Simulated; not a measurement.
Entries from a set of simulations; values are calculated unless marked as measured.

## I(V) of Cu(111) / 4.5 Å / 5 layers Ni(111) / 4.5 Å / Cu(111)

The cell holds 29 atoms: 24 Cu and 5 Ni. Cell: a = 2.556 Å, b = 2.556 Å, c = 76.650 Å, α = 90.0°, β = 90.0°, γ = 120.0°. It derives from Cu and Ni. Regions: left lead, 12 atoms (12 Cu); right lead, 12 atoms (12 Cu); film, 5 atoms (5 Ni). Vacuum lies along c.

```yaml
method: plane-wave DFT, PBE, PAW files, collinear spin; density and current solved under bias between two reservoirs (Landauer), atoms on ideal sites; PAW set soft_1
program: unnamed code
settings_of_one_run: cutoff 420 eV, 9×9×1 k-mesh, Fermi-Dirac occupations, smearing width 0.1 eV, lead face Cu(111), film Ni(111), film layers 5, gap left 4.5 Å, gap right 4.5 Å, PAW set soft 1, starting moments on Ni, summing to 5 μB
cost: 2 runs, 36 min in all on 4 threads of Intel Xeon Platinum 8488C (Sapphire Rapids), shared host (the runs of this entry)
notes: The run is spin-polarised, with a total moment of 3.30 μB a cell (absolute 3.76). The program’s warnings: xc potential rough in thin density. On every other k-point the current with the probe differs by up to 6.0 % (at 0.5 V), a sign, though no proof, that the mesh serves. One magnetic start was tried, and the two spins conduct in parallel without mixing.
conductance_at_0_v_with_the_probe: 6.0e13 S/m²
current_density_at_0p5_v_with_the_probe: 2.72e13 A/m²
voltage_drop_at_0p5_v_with_the_probe: 0.470 V
```

With the voltage probe the junction passes 2.7e13 A/m² at 0.5 V and has a conductance of 6.0e13 S/m² at 0 V. With 0.043 G0 per surface cell the junction is in the tunnelling regime.

[Logs are printed without paths, hosts, clocks, repeated set-up lines and the standing remarks that a program may print on its own settings, such as how far it seeks lower states.]

[Hosts, paths, dates, database ids (printed as entryN), source tags and the programs' standing remarks are cut or masked in the printed files.]
